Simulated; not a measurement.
# The Zr2CF2 MXene bilayer (AA) under a gate, part 2 of 3

How does the Zr2CF2 MXene bilayer (AA) take up charge from its gate?

Plane-wave DFT, PBE-D3(BJ), built-in PAW.

So far. Step 2 (Relaxing the slab): The lattice constant a goes from 3.289 to 3.288 Å.

**3. Gated layer, added electrons 0, start network**

The slab is cut off from its images along the normal. A charged sheet stands for each gate, the layer takes the opposite charge, and a barrier ahead of the sheet keeps electrons from leaking to it. The uncharged case sets the zero; a dense mesh is needed because few carriers fill a small part of the zone.

The cell differs from the one that the last finished run ended in (c 54.781 → 54.157 Å).

Input file input.yaml:

```yaml
crystal:
  lattice:
    - [3.2876494437, 0.0, 0.0]
    - [-1.6438247218, 2.847187937, 0.0]
    - [0.0, 0.0, 54.1567773551]
  atoms:
    - { symbol: F, position: [0.3333333333, 0.6666666667, 0.3868398569] }
    - { symbol: Zr, position: [0.6666666667, 0.3333333333, 0.4114746578] }
    - { symbol: C, position: [0.0, 0.0, 0.4341996125] }
    - { symbol: Zr, position: [0.3333333333, 0.6666666667, 0.4569074714] }
    - { symbol: F, position: [0.6666666667, 0.3333333333, 0.4811753538] }
    - { symbol: F, position: [0.3333333333, 0.6666666667, 0.5188246462] }
    - { symbol: Zr, position: [0.6666666667, 0.3333333333, 0.5430925286] }
    - { symbol: C, position: [0.0, 0.0, 0.5658003875] }
    - { symbol: Zr, position: [0.3333333333, 0.6666666667, 0.5885253422] }
    - { symbol: F, position: [0.6666666667, 0.3333333333, 0.6131601431] }
  periodic: [true, true, false]
  symmetry: { detect: true }
kpoints:
  mp_grid: { grid: [36, 36, 1] }
  band_path:
    path: [[0, 0, 0], [0.5, 0, 0], [0.33333333, 0.33333333, 0], [0, 0, 0]]
    npoints: 16
hamiltonian:
  xc: pbe
  dispersion: d3bj
scf:
  occupations: { method: fermi_dirac, width: 0.05 }
  convergence: { dr2_threshold: 1.0e-10 }
output:
  forces: true
  eigenvalues: true
  dos: { projected: true, e_range: [-3, 3], de: 0.01 }
  write_potential: true
  write_density: true
  volumetric_format: npy
  elf: true
external_charges:
  - { charge: 0, barrier: 10, axis: 3, height: 36.207, sigma: 0.25 }
```

Started as:

```console
$ dft run input.yaml --threads 4 --pin off --max-ram 12288MiB --backend cpu --events-out ev --progress --plain --runs-dir out
```

Numbers of over 12 decimals in the logs are rounded to 6 here.

Output:

```text
[...]
Crystal: 10 atoms, lattice volume = 506.938 Å³
Basis set: ecut = 420 eV, 10129 PW (Γ), exchange–correlation on 48×48×750 points (8 copies of the dense FFT grid, shifted against one another)
Bands: 52, of which v1, the nominal top of the filled ones, is band 42 counted from 1 (41 counted from 0)
Symmetry: 6 space group operations
k-points: 127 of 1296 (time reversal used)
[...]
SCF iter   1: F=—  HF=-20484.454261 eV  |F-HF|=—  |Δ(HF+E_count)|=         —  Δρ=3.02e-3  dr2=1.33e-1  ethr=1.77e-3  ⟨swp⟩=12.6  Hψ=43394  notcnv=0  defer=81
[...]
SCF iter  10: F=-20484.442208 eV  HF=-20484.442208 eV  |F-HF|=4.43e-9  |Δ(HF+E_count)|=   9.57e-9  Δρ=1.90e-7  dr2=9.31e-11  ethr=1.00e-12  ⟨swp⟩=23.1  Hψ=70776  notcnv=0
SCF 1 converged in 10 iterations: F = -20484.442208 eV  dr2 = 9.31e-11
  Residual-converged pass: ⟨swp⟩=1.0  Hψ=7114  notcnv=0  max |occ|·‖R‖ = 7.1e-9 eV (tolerance 1.0e-8 eV)  dr2=9.31e-11  dr2_onsite=3.06e-12  max |Δocc| = 1.9e-12
[...]
NSCF: frozen V_eff on 49 k-points
[...]
SCF converged after 10 iterations
Free energy (F): -20484.442208 eV
[...]
Internal energy: -20484.421195 eV  (E = F + TS)
E sigma→0 (E₀):  -20484.431701 eV
Entropy (-TS):   -0.021014 eV (-2.101 meV/atom)
Fermi energy:    -3.952743 eV
[...]
--- Forces (eV/Å), atoms and charges each counted from 1 ---
  atom   1  F      0.00000000    -0.00000000    -0.00466773
  atom   2  Zr     0.00000000    -0.00000000     0.00779106
  atom   3  C     -0.00000000    -0.00000000    -0.00434956
  atom   4  Zr    -0.00000000     0.00000000    -0.00821262
  atom   5  F      0.00000000     0.00000000     0.00579553
  atom   6  F      0.00000000    -0.00000000    -0.00579401
  atom   7  Zr     0.00000000    -0.00000000     0.00825388
  atom   8  C     -0.00000000     0.00000000     0.00429267
  atom   9  Zr     0.00000000     0.00000000    -0.00852000
  atom  10  F     -0.00000000     0.00000000     0.00335414
  external charge   1     0.00000000     0.00000000     0.00205648
  max |Σ_I F_I| component, the external charges' with the atoms': 1.62e-7 eV/Å
--- Band table (eV; the first three rows and the last of 127) ---
  k-point 0: bands = [... 38 lower, -7.0508, -7.0508, -3.8156, -3.8156, -3.8023, -3.8023, -3.6041, -3.5053, ... 6 higher]
  k-point 1: bands = [... 38 lower, -7.0656, -7.0527, -3.8452, -3.8318, -3.7991, -3.7855, -3.5987, -3.5013, ... 6 higher]
  k-point 2: bands = [... 38 lower, -7.0715, -7.0582, -3.9317, -3.9207, -3.7496, -3.7356, -3.5760, -3.4848, ... 6 higher]
  k-point 126: bands = [... 38 lower, -7.3692, -7.3671, -3.5713, -3.5601, -2.8005, -2.8005, -2.6941, -2.6940, ... 6 higher]
```

Wall time 3 min (4 threads of Arm Neoverse V1, shared host); peak memory 2.4 GiB; 12 min of CPU time.

The column dr2 measures how far the density is from self-consistency, as an energy; F and HF (Harris–Foulkes) agree once it is small.

Numbers from this step:

```
energy at zero smearing                                                             : -20484.4317 eV
potential beyond the upper barrier and gate, less the barrier, from the Fermi level : 3.949 eV
```

Running mean over a fixed 2.7 Å (it still follows the layers) of the planar mean; beyond a gate it holds the 10 eV model barrier. Table of electron's electrostatic potential energy less the Fermi level by z:

| z (Å) | electron's electrostatic potential energy less the Fermi level (eV) |
| --- | --- |
| 4 | 3.96 |
| 6 | 3.96 |
| 8 | 3.96 |
| 10 | 3.96 |
| 12 | 3.96 |
| 14 | 3.96 |
| 16 | 3.96 |
| 18 | 3.95 |
| 20 | 0.705 |
| 22 | -10.6 |
| 24 | -12.0 |
| 26 | -5.95 |
| 28 | -4.81 |
| 30 | -11.7 |
| 32 | -11.0 |
| 34 | 0.0493 |
| 36 | 8.19 |
| 38 | 13.9 |
| 40 | 13.9 |
| 42 | 13.9 |
| 44 | 13.9 |
| 46 | 13.9 |
| 48 | 13.9 |
| 50 | 13.9 |

The density of states has structure finer than the step of the table below, so its rows give means over 0.2 eV, whole bins alone (the curve runs from -3 to 1.99 eV). Peaks (eV: height): -0.55: 3.49, 0.20: 4.66, 0.46: 3.26.

Density of states against energy, zero at the Fermi level; means over each step:

| energy (eV) | density of states (states/eV a cell) |
| --- | --- |
| -2.4 | 0 |
| -2.2 | 0.362 |
| -2.0 | 1.30 |
| -1.8 | 1.46 |
| -1.6 | 1.60 |
| -1.4 | 1.72 |
| -1.2 | 1.85 |
| -1.0 | 1.98 |
| -0.8 | 2.16 |
| -0.6 | 2.73 |
| -0.4 | 1.82 |
| -0.2 | 1.53 |
| 0.0 | 2.71 |
| 0.2 | 3.32 |
| 0.4 | 2.72 |
| 0.6 | 2.59 |
| 0.8 | 2.40 |
| 1.0 | 2.48 |
| 1.2 | 2.12 |
| 1.4 | 2.01 |
| 1.6 | 1.98 |
| 1.8 | 2.01 |

Projected DOS per atom over height of the atomic layer and energy from the Fermi level. Layers: F Zr C Zr F F Zr C Zr F from below.

Values in states/eV, 22 rows by 10 columns, each cell a mean:
```
0.05 0.69 0.06 0.86 0.07 0.07 0.83 0.06 0.64 0.05
0.03 0.43 0.05 0.43 0.03 0.03 0.43 0.05 0.43 0.03
0.03 0.43 0.05 0.44 0.03 0.03 0.44 0.05 0.43 0.03
0.03 0.46 0.05 0.47 0.03 0.03 0.47 0.05 0.46 0.03
0.04 0.53 0.07 0.53 0.04 0.04 0.53 0.07 0.53 0.04
0.04 0.53 0.06 0.53 0.04 0.04 0.53 0.06 0.53 0.04
0.04 0.59 0.05 0.58 0.04 0.04 0.58 0.05 0.59 0.04
0.04 0.70 0.05 0.71 0.04 0.04 0.71 0.05 0.70 0.04
0.04 0.64 0.05 0.64 0.04 0.04 0.64 0.05 0.64 0.04
0.03 0.40 0.04 0.40 0.03 0.03 0.40 0.04 0.40 0.03
0.03 0.39 0.05 0.39 0.03 0.03 0.39 0.05 0.39 0.03
0.05 0.56 0.09 0.56 0.05 0.05 0.56 0.09 0.56 0.05
0.04 0.45 0.07 0.45 0.04 0.04 0.45 0.07 0.45 0.04
0.04 0.41 0.06 0.41 0.04 0.04 0.41 0.06 0.41 0.04
0.03 0.38 0.06 0.38 0.03 0.03 0.38 0.06 0.38 0.03
0.03 0.35 0.05 0.35 0.03 0.03 0.35 0.05 0.35 0.03
0.03 0.32 0.04 0.32 0.03 0.03 0.32 0.04 0.32 0.03
0.02 0.29 0.02 0.29 0.02 0.02 0.29 0.02 0.29 0.02
0.01 0.08 0.00 0.08 0.01 0.01 0.08 0.00 0.08 0.01
0.00 0.00 0.00 0.00 0.00 0.00 0.00 0.00 0.00 0.00
0.00 0.00 0.00 0.00 0.00 0.00 0.00 0.00 0.00 0.00
0.00 0.00 0.00 0.00 0.00 0.00 0.00 0.00 0.00 0.00
```
Columns: height of the atomic layer (Å) from 20.9 to 33.2 (not evenly spaced); rows upwards: energy from the Fermi level (eV) from -2.98 to 1.97.

The electronic bands at the labelled points (eV, zero at the Fermi level):

| point | band 39 | band 40 | band 41 | band 42 | band 43 | band 44 | band 45 | band 46 |
| --- | --- | --- | --- | --- | --- | --- | --- | --- |
| Γ | -3.10 | -3.10 | 0.14 | 0.14 | 0.15 | 0.15 | 0.35 | 0.45 |
| halfway | -3.15 | -3.14 | -1.27 | -1.24 | 1.07 | 1.09 | 1.35 | 1.37 |
| M | -3.07 | -3.06 | -2.21 | -2.13 | 2.21 | 2.25 | 3.04 | 3.16 |
| halfway | -3.42 | -3.40 | -1.10 | -1.04 | 1.74 | 1.78 | 2.32 | 2.36 |
| K | -3.42 | -3.41 | 0.38 | 0.39 | 1.15 | 1.15 | 1.26 | 1.26 |
| halfway | -3.49 | -3.49 | -0.53 | -0.51 | -0.17 | -0.14 | 2.11 | 2.22 |
| Γ | -3.10 | -3.10 | 0.14 | 0.14 | 0.15 | 0.15 | 0.35 | 0.45 |

Electrostatic potential energy in the ca plane at fractional y = 0.333, with atoms of Zr and F within 0.2 Å of it. With pseudopotentials it is smooth inside the atoms' cores, unlike the true potential.

Ten even steps from '0' (-68 eV) to '9' (10 eV), each cell a mean:
```
44577877777788888765446788777777888888899999
00267888775358888751004678888743688888899999
00047888862237888740002678888522488888899999
00157888873247888740002678888632588888899999
22467887776578888763225788777766788888899999
66778777777888888776667787777788888888899999
77787766677888888887778877666778888888899999
78887766667888888887788877656778888888899999
77777776677888888877777777766778888888899999
```
Columns run along c (16.0 Å, from fractional 0.41 to 0.70 of the cell; values clipped at the 3rd and 97th percentile), rows up along a (3.3 Å). Atoms in or near the plane, at fractional coordinates: Zr at (0.41, 0.67), F at (0.48, 0.67), Zr at (0.54, 0.67), F at (0.61, 0.67).

ELF in the ca plane at fractional y = 0.333, with atoms of Zr and F within 0.2 Å of it. It is the smooth field of the valence electrons, not physical close to the nuclei.

Values, 5 rows by 16 columns, each cell a mean:
```
0.00 0.00 0.00 0.00 0.00 0.00 0.03 0.11 0.61 0.40 0.30 0.17 0.68 0.29 0.07 0.56
0.00 0.00 0.00 0.00 0.00 0.00 0.00 0.20 0.54 0.55 0.25 0.33 0.69 0.50 0.10 0.59
0.00 0.00 0.00 0.00 0.00 0.00 0.04 0.12 0.63 0.40 0.29 0.18 0.69 0.30 0.08 0.57
0.00 0.00 0.00 0.00 0.00 0.01 0.18 0.36 0.14 0.46 0.37 0.25 0.12 0.06 0.36 0.14
0.00 0.00 0.00 0.00 0.00 0.01 0.18 0.37 0.13 0.48 0.38 0.25 0.10 0.06 0.37 0.13
```
Columns run along c (16.0 Å, from fractional 0.25 to 0.55 of the cell), rows up along a (3.3 Å). Atoms in or near the plane, at fractional coordinates: Zr at (0.41, 0.67), F at (0.48, 0.67), Zr at (0.54, 0.67).

Valence density in the ca plane at fractional y = 0.333, with atoms of Zr and F within 0.2 Å of it. It is the smooth field of the valence electrons, not physical close to the nuclei.

Ten steps, logarithmic in the rise over the least value, from '0' (0 e/Å³) to '9' (12 e/Å³), each cell a mean:
```
55432222223431001124553222222244210000000000
77642211246863100146775322112577520000000000
77752111258985100257776321113699731000000000
77742211247974100257776321112589630000000000
66532222235652100135664322222356410000000000
34333223222221011123433332222222100000000000
22233334321100012221223333343210000000000000
12233334421000012221123333343210000000000000
22233333321110011222223333332211000000000000
```
Columns run along c (16.0 Å, from fractional 0.41 to 0.70 of the cell), rows up along a (3.3 Å). Atoms in or near the plane, at fractional coordinates: Zr at (0.41, 0.67), F at (0.48, 0.67), Zr at (0.54, 0.67), F at (0.61, 0.67).

There is no gap.

**4. Gated layer, added electrons 3×10¹³ per cm², start atoms**

input.yaml: that of step 3 with these lines changed.

```diff
@@ -18,7 +18,5 @@
   symmetry: { detect: true }
+total_charge: -0.028082
 kpoints:
   mp_grid: { grid: [36, 36, 1] }
-  band_path:
-    path: [[0, 0, 0], [0.5, 0, 0], [0.33333333, 0.33333333, 0], [0, 0, 0]]
-    npoints: 16
 hamiltonian:
@@ -32,3 +30,2 @@
   eigenvalues: true
-  dos: { projected: true, e_range: [-3, 3], de: 0.01 }
   write_potential: true
@@ -36,4 +33,4 @@
   volumetric_format: npy
-  elf: true
 external_charges:
   - { charge: 0, barrier: 10, axis: 3, height: 36.207, sigma: 0.25 }
+  - { charge: 0.028082, axis: 3, height: 37.707, sigma: 0.42 }
```

Output:

```text
[...]
Crystal: 10 atoms, lattice volume = 506.938 Å³
Basis set: ecut = 420 eV, 10129 PW (Γ), exchange–correlation on 48×48×750 points (8 copies of the dense FFT grid, shifted against one another)
Bands: 53, of which v1, the nominal top of the filled ones, is band 42 counted from 1 (41 counted from 0)
Symmetry: 6 space group operations
k-points: 127 of 1296 (time reversal used)
[...]
SCF iter   1: F=—  HF=-20494.889851 eV  |F-HF|=—  |Δ(HF+E_count)|=         —  Δρ=6.54e-2  dr2=4.07e1  ethr=3.10e-3  ⟨swp⟩=12.9  Hψ=46622  notcnv=0  defer=72
[...]
SCF iter  15: F=-20484.521313 eV  HF=-20484.521313 eV  |F-HF|=2.33e-10  |Δ(HF+E_count)|=  3.86e-10  Δρ=4.80e-8  dr2=7.67e-12  ethr=1.00e-12  ⟨swp⟩=30.9  Hψ=69447  notcnv=0
SCF 1 converged in 15 iterations: F = -20484.521313 eV  dr2 = 7.67e-12
[...]
SCF converged after 15 iterations
Free energy (F): -20484.521313 eV
[...]
Internal energy: -20484.499948 eV  (E = F + TS)
E sigma→0 (E₀):  -20484.510630 eV
Entropy (-TS):   -0.021365 eV (-2.136 meV/atom)
Fermi energy:    -2.757992 eV
[...]
--- Forces (eV/Å), atoms and charges each counted from 1 ---
  atom   1  F      0.00000000    -0.00000000    -0.00464525
  atom   2  Zr     0.00000000    -0.00000000     0.00786446
  atom   3  C      0.00000000    -0.00000000    -0.00432407
  atom   4  Zr    -0.00000000     0.00000000    -0.00891297
  atom   5  F     -0.00000000     0.00000000     0.00643905
  atom   6  F      0.00000000    -0.00000000    -0.00098632
  atom   7  Zr     0.00000000    -0.00000000     0.03710319
  atom   8  C     -0.00000000     0.00000000     0.01982453
  atom   9  Zr    -0.00000000     0.00000000    -0.26473228
  atom  10  F     -0.00000000     0.00000000     0.21724937
  external charge   1     0.00000000     0.00000000     0.00274065
  external charge   2     0.00000000     0.00000000    -0.00762068
  max |Σ_I F_I| component, the external charges' with the atoms': 3.43e-7 eV/Å
--- Band table (eV; the first three rows and the last of 127) ---
  k-point 0: bands = [... 38 lower, -5.8603, -5.8603, -2.6313, -2.6313, -2.6116, -2.6116, -2.4234, -2.3225, ... 7 higher]
  k-point 1: bands = [... 38 lower, -5.8832, -5.8622, -2.6614, -2.6413, -2.6147, -2.5949, -2.4179, -2.3183, ... 7 higher]
  k-point 2: bands = [... 38 lower, -5.8887, -5.8677, -2.7497, -2.7299, -2.5652, -2.5451, -2.3951, -2.3014, ... 7 higher]
  k-point 126: bands = [... 38 lower, -6.1852, -6.1733, -2.4008, -2.3700, -1.6181, -1.6143, -1.5094, -1.5086, ... 7 higher]
```

Elapsed: 3.3 min, on 4 threads; peak memory 2.5 GiB; 13 min of CPU time.

This step gave:

* energy at zero smearing: -20484.5106 eV
* potential beyond the upper barrier and gate, less the barrier, from the Fermi level: 1.559 eV

Force by atom:

| atom | x (eV/Å) | y (eV/Å) | z (eV/Å) | size |
| --- | --- | --- | --- | --- |
| F1 | 0.000 | 0.000 | -0.005 | 0.005 |
| Zr2 | 0.000 | 0.000 | 0.008 | 0.008 |
| C3 | 0.000 | 0.000 | -0.004 | 0.004 |
| Zr4 | 0.000 | 0.000 | -0.009 | 0.009 |
| F5 | 0.000 | 0.000 | 0.006 | 0.006 |
| F6 | 0.000 | 0.000 | -0.001 | 0.001 |
| Zr7 | 0.000 | 0.000 | 0.037 | 0.037 |
| C8 | 0.000 | 0.000 | 0.020 | 0.020 |
| Zr9 | 0.000 | 0.000 | -0.265 | 0.265 |
| F10 | 0.000 | 0.000 | 0.217 | 0.217 |

Against the uncharged case this takes +2.39 V.

**5. Gated layer, added electrons -3×10¹³ per cm², start atoms**

input.yaml: that of step 4 with these lines changed.

```diff
@@ -18,3 +18,3 @@
   symmetry: { detect: true }
-total_charge: -0.028082
+total_charge: 0.028082
 kpoints:
@@ -35,2 +35,2 @@
   - { charge: 0, barrier: 10, axis: 3, height: 36.207, sigma: 0.25 }
-  - { charge: 0.028082, axis: 3, height: 37.707, sigma: 0.42 }
+  - { charge: -0.028082, axis: 3, height: 37.707, sigma: 0.42 }
```

Output:

```text
[...]
Crystal: 10 atoms, lattice volume = 506.938 Å³
Basis set: ecut = 420 eV, 10129 PW (Γ), exchange–correlation on 48×48×750 points (8 copies of the dense FFT grid, shifted against one another)
Bands: 52, of which v1, the nominal top of the filled ones, is band 42 counted from 1 (41 counted from 0)
Symmetry: 6 space group operations
k-points: 127 of 1296 (time reversal used)
[...]
--- Band table (eV; the first three rows and the last of 127) ---
  k-point 0: bands = [... 38 lower, -8.2396, -8.2396, -5.0142, -5.0142, -4.9938, -4.9938, -4.7958, -4.6925, ... 6 higher]
  k-point 1: bands = [... 38 lower, -8.2629, -8.2417, -5.0436, -5.0228, -4.9976, -4.9770, -4.7904, -4.6887, ... 6 higher]
  k-point 2: bands = [... 38 lower, -8.2698, -8.2477, -5.1305, -5.1101, -4.9481, -4.9272, -4.7680, -4.6724, ... 6 higher]
  k-point 126: bands = [... 38 lower, -8.5710, -8.5582, -4.7695, -4.7383, -3.9964, -3.9927, -3.8853, -3.8850, ... 6 higher]
[key lines of the parts left out:]
SCF converged after 14 iterations
Free energy (F): -20484.299379 eV
Fermi energy:    -5.155494 eV
```

Run time: 3.3 min. Hardware: 4 threads; peak memory 2.4 GiB; 13 min of CPU time.

Against the uncharged case this takes -2.41 V.

**6. Gated layer, added electrons 8×10¹³ per cm², start atoms**

input.yaml: that of step 5 with these lines changed.

```diff
@@ -18,3 +18,3 @@
   symmetry: { detect: true }
-total_charge: 0.028082
+total_charge: -0.074884
 kpoints:
@@ -35,2 +35,2 @@
   - { charge: 0, barrier: 10, axis: 3, height: 36.207, sigma: 0.25 }
-  - { charge: -0.028082, axis: 3, height: 37.707, sigma: 0.42 }
+  - { charge: 0.074884, axis: 3, height: 37.707, sigma: 0.42 }
```

Output:

```text
[...]
Crystal: 10 atoms, lattice volume = 506.938 Å³
Basis set: ecut = 420 eV, 10129 PW (Γ), exchange–correlation on 48×48×750 points (8 copies of the dense FFT grid, shifted against one another)
Bands: 53, of which v1, the nominal top of the filled ones, is band 42 counted from 1 (41 counted from 0)
Symmetry: 6 space group operations
k-points: 127 of 1296 (time reversal used)
[...]
--- Band table (eV; the first three rows and the last of 127) ---
  k-point 0: bands = [... 38 lower, -3.8945, -3.8945, -0.6843, -0.6843, -0.6461, -0.6461, -0.4862, -0.3696, ... 7 higher]
  k-point 1: bands = [... 38 lower, -3.9173, -3.8965, -0.7161, -0.6758, -0.6678, -0.6294, -0.4801, -0.3649, ... 7 higher]
  k-point 2: bands = [... 38 lower, -3.9436, -3.9021, -0.8083, -0.7640, -0.6183, -0.5797, -0.4562, -0.3466, ... 7 higher]
  k-point 126: bands = [... 38 lower, -4.2350, -4.2064, -0.4796, -0.4037, 0.3257, 0.3350, 0.4442, 0.4477, ... 7 higher]
[key lines of the parts left out:]
SCF converged after 17 iterations
Free energy (F): -20484.512988 eV
Fermi energy:    -0.791018 eV
```

Wall time 3.5 min (4 threads); peak memory 2.5 GiB; 14 min of CPU time.

Against the uncharged case this takes +6.32 V.

**7. Gated layer, added electrons -8×10¹³ per cm², start atoms**

input.yaml: that of step 6 with these lines changed.

```diff
@@ -18,3 +18,3 @@
   symmetry: { detect: true }
-total_charge: -0.074884
+total_charge: 0.074884
 kpoints:
@@ -35,2 +35,2 @@
   - { charge: 0, barrier: 10, axis: 3, height: 36.207, sigma: 0.25 }
-  - { charge: 0.074884, axis: 3, height: 37.707, sigma: 0.42 }
+  - { charge: -0.074884, axis: 3, height: 37.707, sigma: 0.42 }
```

Output:

```text
[...]
Crystal: 10 atoms, lattice volume = 506.938 Å³
Basis set: ecut = 420 eV, 10129 PW (Γ), exchange–correlation on 48×48×750 points (8 copies of the dense FFT grid, shifted against one another)
Bands: 52, of which v1, the nominal top of the filled ones, is band 42 counted from 1 (41 counted from 0)
Symmetry: 6 space group operations
k-points: 127 of 1296 (time reversal used)
[...]
--- Band table (eV; the first three rows and the last of 127) ---
  k-point 0: bands = [... 38 lower, -10.2261, -10.2261, -7.0311, -7.0311, -6.9868, -6.9868, -6.8020, -6.6784, ... 6 higher]
  k-point 1: bands = [... 38 lower, -10.2489, -10.2285, -7.0606, -7.0152, -7.0144, -6.9701, -6.7967, -6.6747, ... 6 higher]
  k-point 2: bands = [... 38 lower, -10.2868, -10.2354, -7.1479, -7.1002, -6.9648, -6.9202, -6.7747, -6.6585, ... 6 higher]
  k-point 126: bands = [... 38 lower, -10.5893, -10.5544, -6.7871, -6.7092, -6.0063, -5.9982, -5.8824, -5.8785, ... 6 higher]
[key lines of the parts left out:]
SCF converged after 14 iterations
Free energy (F): -20483.918671 eV
Fermi energy:    -7.173889 eV
```

Wall time 3.4 min (4 threads); peak memory 2.4 GiB; 13 min of CPU time.

Against the uncharged case this takes -6.44 V.

[end of part 2 of 3]

[Logs are printed without paths, hosts, clocks, repeated set-up lines and the standing remarks that a program may print on its own settings, such as how far it seeks lower states.]

[Hosts, paths, dates, database ids (printed as entryN), source tags and the programs' standing remarks are cut or masked in the printed files.]

[Maps of the electrostatic potential energy from the program leave out the sawtooth potential of an applied field or a dipole correction, so their vacuum need not be flat; planar profiles and work functions include it.]
